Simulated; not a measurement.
# A bimetallic surface: Pt on Al(100), under the top layer, both faces, part 3 of 4

How do strain and neighbours shift the levels in Pt on Al(100), under the top layer, both faces? Spin–orbit coupling is left out of the bands throughout.

DFT, PBEsol, plane-wave PAW, default files, scalar-relativistic.

So far, work function, upper face (eV): step 2 (the clean face) 4.33; step 3 (relaxation) 4.80.

### Step 4. Layer-resolved bands, DOS and potential (continued)

Maxima picked by a test of local sharpness, so broad peaks and shoulders can be missing; peaks within 0.45 eV of a curve's cut are left out. Valence peaks, by row:

```csv
photon energy (eV),binding energy (eV),height (% of the maximum within 13 eV),main shell,its share (%)
21.2,5.4,69.8,Pt 5d,98.98
21.2,4.3,61.22,Pt 5d,99.06
21.2,3.35,100,Pt 5d,99.3
21.2,0.2,18.47,Pt 5d,91.61
40.8,5.4,70.11,Pt 5d,97.33
40.8,4.3,61.71,Pt 5d,97.06
40.8,3.35,100,Pt 5d,98.09
40.8,0.2,21.84,Pt 5d,76.53
150,7.45,52.93,Al 3s,43.03
150,5.6,78.46,Pt 5d,66.52
150,4.3,68.34,Pt 5d,69.01
150,3.35,100,Pt 5d,77.24
150,1.25,37.3,Al 3p,52.46
150,0.25,73.06,Al 3p,50.1
1487,5.4,70.11,Pt 5d,98.03
1487,4.3,61.07,Pt 5d,98.77
1487,3.35,100,Pt 5d,98.79
1487,0.2,19.5,Pt 5d,86.29
9252,5.4,70.22,Pt 5d,97.38
9252,4.3,60.97,Pt 5d,98.45
9252,3.35,100,Pt 5d,98.29
9252,0.2,19.54,Pt 5d,85.7
```

The planar mean, electrostatic potential oscillates, so the rows of the table below give means over windows of 1 Å about each position, cut where the curve ends. Its maxima inside the range that stand out by 2 % of the span (Å: eV): 8.4: -4.43, 10.3: -6.03, 11.8: -6.03, 13.7: -4.43. Its minima: 7.7: -6.14, 9.4: -20.0, 11.0: -6.65, 12.7: -20.0, 14.4: -6.14.

From the Fermi level. Planar mean, electrostatic potential against z; means over each step:

z (Å), planar mean, electrostatic potential (eV) and a bar from the least value:
```
        0        4.8 ##############################
        1        4.8 ##############################
        2        4.8 ##############################
        3        4.8 ##############################
        4        4.8 ##############################
        5        4.7 ##############################
        6        3.3 ############################
        7       -3.6 ##################
        8       -5.5 ###############
        9      -14.6 ##
       10      -11.0 #######
       11       -6.6 #############
       12      -10.0 ########
       13      -15.6 
       14       -5.5 ###############
       15       -4.2 #################
       16        3.0 ###########################
       17        4.6 ##############################
       18        4.8 ##############################
       19        4.8 ##############################
       20        4.8 ##############################
       21        4.8 ##############################
```

The intensity has structure finer than the step of the table below, so its rows give means over 0.5 eV, whole bins alone (the curve runs from -13.4 to 1.38 eV). Peaks (eV: height): Al K-beta -0.42: 99.7; Al K-beta, E along x -4.12: 84.0, -0.33: 69.9; Al K-beta, E along y -4.12: 84.0, -0.33: 69.9; Al K-beta, E along z -5.72: 64.8, -0.42: 157; Al L2,3 -7.62: 99.7, -0.33: 71.1.

Shapes are the site's partial DOS without matrix elements, which overweights lines from ligand s bands. The intensity by emission energy less the core level's binding energy, zero at the Fermi level; means over each step; values in % of the unpolarised maximum:

| emission energy less the core level's binding energy (eV) | Al K-beta | Al K-beta, E along x | Al K-beta, E along y | Al K-beta, E along z | Al L2,3 | Pt L-beta5 |
| --- | --- | --- | --- | --- | --- | --- |
| -13.0 | 1.97 | 2.07 | 2.07 | 1.75 | 1.23 | 13.2 |
| -12.5 | 2.62 | 2.74 | 2.74 | 2.38 | 1.96 | 14.8 |
| -12.0 | 3.89 | 4.01 | 4.01 | 3.64 | 4.26 | 16.8 |
| -11.5 | 6.31 | 6.55 | 6.55 | 5.84 | 9.65 | 19.1 |
| -11.0 | 9.85 | 10.5 | 10.5 | 8.52 | 14.1 | 21.9 |
| -10.5 | 14.4 | 15.3 | 15.3 | 12.5 | 17.0 | 25.3 |
| -10.0 | 20.2 | 20.8 | 20.8 | 19.1 | 22.0 | 29.4 |
| -9.5 | 26.3 | 27.1 | 27.1 | 24.6 | 26.5 | 34.2 |
| -9.0 | 31.7 | 34.0 | 34.0 | 27.1 | 30.4 | 40.0 |
| -8.5 | 37.7 | 42.3 | 42.3 | 28.5 | 40.5 | 46.6 |
| -8.0 | 47.0 | 54.8 | 54.8 | 31.3 | 74.0 | 54.1 |
| -7.5 | 56.2 | 65.3 | 65.3 | 38.1 | 94.2 | 62.3 |
| -7.0 | 58.6 | 63.6 | 63.6 | 48.5 | 68.7 | 70.8 |
| -6.5 | 59.9 | 61.7 | 61.7 | 56.1 | 61.3 | 79.1 |
| -6.0 | 63.7 | 64.5 | 64.5 | 62.1 | 61.4 | 86.7 |
| -5.5 | 69.3 | 72.6 | 72.6 | 62.6 | 42.0 | 92.9 |
| -5.0 | 69.6 | 76.3 | 76.3 | 56.3 | 17.4 | 97.4 |
| -4.5 | 71.4 | 80.8 | 80.8 | 52.6 | 10.9 | 99.6 |
| -4.0 | 71.3 | 83.6 | 83.6 | 46.6 | 13.3 | 99.5 |
| -3.5 | 69.4 | 82.6 | 82.6 | 43.1 | 22.8 | 96.7 |
| -3.0 | 68.4 | 79.8 | 79.8 | 45.6 | 26.0 | 91.4 |
| -2.5 | 70.4 | 76.8 | 76.8 | 57.4 | 26.1 | 84.1 |
| -2.0 | 72.1 | 68.7 | 68.7 | 78.7 | 29.9 | 75.5 |
| -1.5 | 72.3 | 58.0 | 58.0 | 101 | 31.4 | 66.6 |
| -1.0 | 80.1 | 56.6 | 56.6 | 127 | 32.7 | 58.1 |
| -0.5 | 95.8 | 66.9 | 66.9 | 151 | 57.0 | 50.2 |
| 0.0 | 70.3 | 50.6 | 50.6 | 103 | 42.4 | 43.2 |
| 0.5 | 22.1 | 16.5 | 16.5 | 30.5 | 3.23 | 37.1 |
| 1.0 | 8.17 | 6.45 | 6.45 | 11.0 | 0.526 | 31.8 |

Sums over each group's atoms; left-over states aren't shared out by site. Site centres, by row:

```csv
group,element,shell,occupied states,centre of occupied part (eV),centre up to the window's top (eV)
layer 1,Al,3s,4.159,-5.026,-3.166
layer 1,Al,3p,7.824,-3.606,-1.495
layer 2,Pt,6s,2.946,-6.684,-3.715
layer 2,Pt,5d,36.19,-4.385,-4.048
layer 3,Al,3s,3.301,-7.366,-3.474
layer 3,Al,3p,8.589,-5.421,-3.473
other layers,Pt,6s,2.946,-6.684,-3.715
other layers,Pt,5d,36.19,-4.385,-4.048
other layers,Al,3s,4.159,-5.026,-3.166
other layers,Al,3p,7.824,-3.606,-1.495
```

Shapes are the site's partial DOS without matrix elements, which overweights lines from ligand s bands. Emission peaks, by row:

| line | energy (eV) | height (%) |
| --- | --- | --- |
| Al K-beta | -5.3 | 70.3 |
| Al K-beta | -4.3 | 72.64 |
| Al K-beta | -2.15 | 72.59 |
| Al K-beta | -0.4 | 100 |
| Al K-beta, E along x | -7.4 | 66.56 |
| Al K-beta, E along x | -4.15 | 84.09 |
| Al K-beta, E along x | -0.35 | 70.15 |
| Al K-beta, E along y | -7.4 | 66.56 |
| Al K-beta, E along y | -4.15 | 84.09 |
| Al K-beta, E along y | -0.35 | 70.15 |
| Al K-beta, E along z | -5.7 | 64.85 |
| Al K-beta, E along z | -0.4 | 156.5 |
| Al L2,3 | -7.6 | 100 |
| Al L2,3 | -6 | 62.72 |
| Al L2,3 | -3.2 | 27.01 |
| Al L2,3 | -1.25 | 32.07 |
| Al L2,3 | -0.3 | 71.74 |
| Pt L-beta5 | -4.3 | 100 |

Broadened DOS, unweighted empty DOS against E, zero at the Fermi level; read off at these points:

E (eV), broadened DOS, unweighted empty DOS (states/eV/cell) and a bar:
```
    -0.93       0.00 
    -0.72       0.01 
    -0.53       0.11 
    -0.42       0.35 #
    -0.23       2.09 ######
    -0.03       5.95 ##################
     0.17       9.23 ############################
     0.28       9.78 ##############################
     0.38       9.75 ##############################
     0.47       9.43 #############################
     0.68       8.58 ##########################
     0.88       7.93 ########################
     1.07       7.63 #######################
     1.27       7.19 ######################
     1.48       6.83 #####################
     1.57       6.72 #####################
     1.77       6.41 ####################
     1.98       5.95 ##################
     2.17       5.09 ################
     2.38       3.92 ############
     2.48       3.63 ###########
     2.67       4.66 ##############
     2.88       7.93 ########################
```

The spectra weight each projected shell by its atomic cross section (Dirac–Hartree–Slater) and angular factor, for unpolarised light with the analyser at 54.7° from the beam. Broadening, on top of any smearing of the DOS itself: a Gaussian of 0.3 eV and a Lorentzian of 0.1 eV plus 0.05 times the binding energy (full widths), Fermi edge at 77 K. Each atom is damped by exp[−depth/(λ cos θ)], θ = 75° from the normal, λ from the universal curve. Curves are cut 10 eV under the photon energy, above any shell that the free atom's threshold puts out of reach, or at the lower edge of the window: 11.2 eV at 21.2 eV, 13.4 eV at 40.8 eV, 13.4 eV at 150 eV, 13.4 eV at 1486.7 eV and 13.4 eV at 9251.7 eV. A star in tables and legends marks shells that hold the states left over by the projection (1.3 % of the filled ones), a stand-in for orbitals that the files don't project on. Dipole terms alone, which is rough above 3 keV; no background, satellites or final-state effects.

Share of each shell in the spectrum's area (%), by photon energy:

```csv
shell,21.2 eV,40.8 eV,150 eV,1486.7 eV,9251.7 eV
Al 3s,1.0,2.6,21.4,2.9,2.1
Al 3p,0.9,3.4,27.3,0.7,0.1
Pt 6s,0.1,0.0,1.1,0.9,3.6
Pt 5d,97.8,93.9,50.2,95.4,93.9
```

Regions along c: top from 12.3 to 18.5 Å, middle from 9.8 to 12.3 Å.

States with weight above 0.08 nearest the zero at M of the zone, within the window kept, -7.9 to 3.8 eV (levels that the program groups as degenerate share a row):

```csv
E (eV),"weight, total","weight, top","weight, middle"
-3.03,1.00,0.37,0.27
-1.85,2.00,0.67,0.66
-0.76,1.00,0.46,0.08
-0.75,1.00,0.46,0.08
-0.06,2.00,0.77,0.47
1.24,1.00,0.32,0.35
1.98,1.00,0.47,0.05
2.10,1.00,0.26,0.48
2.96,1.00,0.47,0.06
3.00,1.00,0.44,0.13
```

States with weight above 0.08 nearest the zero at Γ of the zone, within the window kept, -7.9 to 3.8 eV (levels that the program groups as degenerate share a row):

| E (eV) | weight, total | weight, top | weight, middle |
| --- | --- | --- | --- |
| -6.21 | 1.00 | 0.43 | 0.15 |
| -6.21 | 1.00 | 0.36 | 0.27 |
| -6.05 | 1.00 | 0.44 | 0.12 |
| -3.48 | 2.00 | 0.66 | 0.69 |
| -3.07 | 2.00 | 0.71 | 0.58 |
| -2.43 | 1.00 | 0.34 | 0.32 |
| -2.08 | 1.00 | 0.45 | 0.10 |
| -2.04 | 1.00 | 0.45 | 0.09 |
| -1.47 | 1.00 | 0.45 | 0.09 |
| -0.13 | 1.00 | 0.33 | 0.33 |

States with weight above 0.08 nearest the zero at X of the zone, within the window kept, -7.9 to 3.8 eV (levels that the program groups as degenerate share a row):

```
E (eV)  weight, total  weight, top  weight, middle
 -3.70           1.00         0.44            0.12
 -3.36           1.00         0.37            0.26
 -3.08           1.00         0.34            0.33
 -2.73           1.00         0.36            0.28
 -0.71           1.00         0.41            0.18
 -0.47           1.00         0.47            0.07
 -0.29           1.00         0.47            0.06
 -0.04           1.00         0.41            0.17
  1.76           1.00         0.35            0.30
  3.52           1.00         0.46            0.07
```

The largest force component on a free atom is 0.019 eV/Å, so the atoms are at rest for these settings too. At the Fermi level the DOS is 15.45 states/eV a cell, and on the broadened curves Al 3p holds 42 % of the total there.

### Step 5. Core holes

XPS shifts tell sites apart. Each chosen atom gets a core hole in a self-consistent pass of its own.

Contents of input.yaml:

```yaml
crystal:
  lattice:
    - [5.713422792, 0.0, 0.0]
    - [0.0, 5.713422792, 0.0]
    - [0.0, 0.0, 22.08]
  atoms:
    - { symbol: Al, position: [0.0, 0.0, 0.6585953394] }
    - { symbol: Al, position: [0.5, 0.0, 0.6585953394] }
    - { symbol: Al_h, position: [0.0, 0.5, 0.6585953394] }
    - { symbol: Al_h, position: [0.5, 0.5, 0.6585953394] }
    - { symbol: Pt_h, position: [0.25, 0.25, 0.5764134223] }
    - { symbol: Pt, position: [0.75, 0.25, 0.5764134223] }
    - { symbol: Pt, position: [0.25, 0.75, 0.5764134223] }
    - { symbol: Pt, position: [0.75, 0.75, 0.5764134223] }
    - { symbol: Al_h, position: [0.0, 0.0, 0.5] }
    - { symbol: Al, position: [0.5, 0.0, 0.5] }
    - { symbol: Al, position: [0.0, 0.5, 0.5] }
    - { symbol: Al, position: [0.5, 0.5, 0.5] }
    - { symbol: Pt, position: [0.25, 0.25, 0.4235865777] }
    - { symbol: Pt, position: [0.75, 0.25, 0.4235865777] }
    - { symbol: Pt, position: [0.25, 0.75, 0.4235865777] }
    - { symbol: Pt, position: [0.75, 0.75, 0.4235865777] }
    - { symbol: Al, position: [0.0, 0.0, 0.3414046606] }
    - { symbol: Al, position: [0.5, 0.0, 0.3414046606] }
    - { symbol: Al, position: [0.0, 0.5, 0.3414046606] }
    - { symbol: Al, position: [0.5, 0.5, 0.3414046606] }
kpoints:
  mp_grid: { grid: [8, 8, 1] }
scf:
  occupations: { method: fermi_dirac, width: 0.05 }
  n_extra_bands: 16
hamiltonian:
  xc: pbesol
  pseudopotentials: { kind: paw }
output:
  forces: true
  write_potential: true
  volumetric_format: []
  core_levels:
    shells: { Al_h: "2p", Pt_h: "4f" }
    counted_from: fermi_level
    add_spin: always
```

On the command line:

```bash
$ dft run input.yaml --threads 4 --pin off --max-ram 14336MiB --backend cpu --events-out ev --progress --plain --runs-dir out
```

Numbers of over 12 decimals in the logs are rounded to 6 here.

What it wrote:

```text
[...]
Crystal: 20 atoms, lattice volume = 720.762 Å³
Basis set: ecut = 420 eV, 14181 PW (Γ), exchange–correlation on 80×80×300 points (8 copies of the dense FFT grid, shifted against one another)
Bands: 106, of which v1, the nominal top of the filled ones, is band 90 counted from 1 (89 counted from 0)
Symmetry: 1 space group operations
[...]
k-points: 34 of 64 (time reversal used)
[...]
SCF iter   1: F=—  HF=-105373.175631 eV  |F-HF|=—  |Δ(HF+E_count)|=         —  Δρ=4.55e-3  dr2=1.37e0  ethr=1.77e-3  ⟨swp⟩=10.1  Hψ=18029  notcnv=0  defer=37
[...]
SCF iter   7: F=-105373.102967 eV  HF=-105373.102967 eV  |F-HF|=3.79e-8  |Δ(HF+E_count)|=   1.79e-7  Δρ=2.50e-6  dr2=9.48e-8  ethr=5.56e-11  ⟨swp⟩=24.0  Hψ=36412  notcnv=0
SCF 1 converged in 7 iterations: F = -105373.102967 eV  dr2 = 9.48e-8
[...]
── core hole 1/4: 2p of Al_h 2 ──
── 2p of Al_h 2: 72.831 eV over the cell without the hole, in 14 iterations ──
── core hole 2/4: 2p of Al_h 3 ──
── 2p of Al_h 3: 72.831 eV over the cell without the hole, in 14 iterations ──
── core hole 3/4: 4f of Pt_h 4 ──
── 4f of Pt_h 4: 73.020 eV over the cell without the hole, in 12 iterations ──
── core hole 4/4: 2p of Al_h 8 ──
── 2p of Al_h 8: 73.542 eV over the cell without the hole, in 11 iterations ──
SCF converged after 7 iterations
Free energy (F): -105373.102967 eV
[...]
Internal energy: -105372.971029 eV  (E = F + TS)
E sigma→0 (E₀):  -105373.036998 eV
Entropy (-TS):   -0.131938 eV (-6.597 meV/atom)
Fermi energy:    3.553656 eV
[...]
--- Forces (eV/Å), atoms counted from 1 ---
  atom   1  Al      -0.00000037    -0.00000009    -0.01897944
  atom   2  Al       0.00000038    -0.00000031    -0.01898050
  atom   3  Al_h     0.00000010     0.00000011    -0.01897970
  atom   4  Al_h    -0.00000010     0.00000031    -0.01898078
  atom   5  Pt_h     0.00000046     0.00000027     0.00005198
  atom   6  Pt      -0.00000045    -0.00000009     0.00005211
  atom   7  Pt       0.00000061    -0.00000028     0.00005208
  atom   8  Pt      -0.00000063     0.00000010     0.00005216
  atom   9  Al_h    -0.00000038     0.00000071    -0.00000195
  atom  10  Al       0.00000039     0.00000007    -0.00000014
  atom  11  Al       0.00000094    -0.00000067    -0.00000060
  atom  12  Al      -0.00000095    -0.00000003     0.00000123
  atom  13  Pt      -0.00000023    -0.00000009    -0.00005190
  atom  14  Pt       0.00000025    -0.00000050    -0.00005189
  atom  15  Pt      -0.00000001     0.00000011    -0.00005191
  atom  16  Pt       0.00000002     0.00000047    -0.00005201
  atom  17  Al      -0.00000082    -0.00000001     0.01898065
  atom  18  Al       0.00000083    -0.00000020     0.01898074
  atom  19  Al      -0.00000022     0.00000001     0.01897984
  atom  20  Al       0.00000023     0.00000020     0.01897994
  max |Σ_I F_I| component: 9.33e-8 eV/Å
--- Band table (eV; the first three rows and the last of 34) ---
  k-point 0: bands = [... 86 lower, 2.8453, 3.0889, 3.0889, 3.2643, 3.2643, 3.4263, 3.4893, 3.4893, ... 12 higher]
  k-point 1: bands = [... 86 lower, 2.9898, 3.1186, 3.1681, 3.1707, 3.2628, 3.3757, 3.5195, 3.5976, ... 12 higher]
  k-point 2: bands = [... 86 lower, 3.0357, 3.2268, 3.2522, 3.3857, 3.5304, 3.6131, 3.6557, 3.6959, ... 12 higher]
  k-point 33: bands = [... 86 lower, 2.3380, 2.3380, 4.5160, 4.5160, 4.5160, 4.5160, 5.5827, 5.5827, ... 12 higher]
--- Core levels from the Fermi level (as output.core_levels.counted_from types it; a hole's nearest image at 5.7 Å) ---
  the holes have spin, as output.core_levels.add_spin types it
  atom         alike  shell      binding/eV   shift/eV difference/eV images/eV   SCF
  Al_h 2           1     2p          72.831     +0.000        72.831         –    14
  Al_h 3           1     2p          72.831     -0.000        72.831         –    14
  Pt_h 4           1     4f          73.020     +0.000        73.020         –    12
  Al_h 8           1     2p          73.542     +0.712        73.542         –    11
  the dataset of Al_h with a 2p hole: scattering error 0.001 eV (0.004 eV in the local channel); free atom: scalar-relativistic, large and small components
  the two lines of Al_h's 2p: 2p1/2 +0.276 eV and 2p3/2 -0.138 eV off its levels, 1 : 2 in strength
  the dataset of Pt_h with a 4f hole: scattering error 0.004 eV; free atom: scalar-relativistic, large and small components
  the two lines of Pt_h's 4f: 4f5/2 +1.890 eV and 4f7/2 -1.418 eV off its levels, 3 : 4 in strength
```

Run time: 16 min. Hardware: 4 threads of Arm Neoverse V2, shared host; peak memory 4.2 GiB.

Numbers from this step:

| Item | Value |
| --- | --- |
| symmetry operations | 1 |

Levels are total-energy differences with one electron taken from the core. The electron goes to the Fermi level, so the difference is a binding energy from E_F. The hole's nearest image is 5.7 Å away.

```csv
atom,region,shell,level (eV),shift (eV),j lines (eV),doubts
Al3,layer 1,2p,72.83,-0.71,73.11 / 72.69,-
Al4,layer 1,2p,72.83,-0.71,73.11 / 72.69,-
Pt5,layer 2,4f,73.02,-,74.91 / 71.60,-
Al9,layer 3,2p,73.54,+0.00,73.82 / 73.40,-
```

Levels of p, d and f shells are means over their two j lines, weighted by degeneracy; the splitting comes from the atom's own solve. Shifts count from the last listed atom of each element.

The Al 2p lines of the listed atoms alone (other atoms of the cell aren't counted), as Gaussians 0.5 eV wide, no depth weighting. Intensity against Al 2p level; read off at these points:

| Al 2p level (eV) | intensity (%) |
| --- | --- |
| 71.60 | 1.7e-4 |
| 71.80 | 0.0135 |
| 72.00 | 0.452 |
| 72.20 | 6.25 |
| 72.40 | 35.7 |
| 72.60 | 86.0 |
| 72.73 | 100.0 |
| 72.80 | 97.5 |
| 73.00 | 80.0 |
| 73.20 | 76.1 |
| 73.40 | 67.1 |
| 73.60 | 46.5 |
| 73.80 | 31.1 |
| 74.00 | 16.8 |
| 74.20 | 4.61 |
| 74.40 | 0.543 |
| 74.60 | 0.0265 |
| 74.80 | 5.3e-4 |

[end of part 3 of 4]

[Logs are printed without paths, hosts, clocks, repeated set-up lines and the standing remarks that a program may print on its own settings, such as how far it seeks lower states.]

[Hosts, paths, dates, database ids (printed as entryN), source tags and the programs' standing remarks are cut or masked in the printed files.]

[Maps of the electrostatic potential energy from the program leave out the sawtooth potential of an applied field or a dipole correction, so their vacuum need not be flat; work functions include it.]
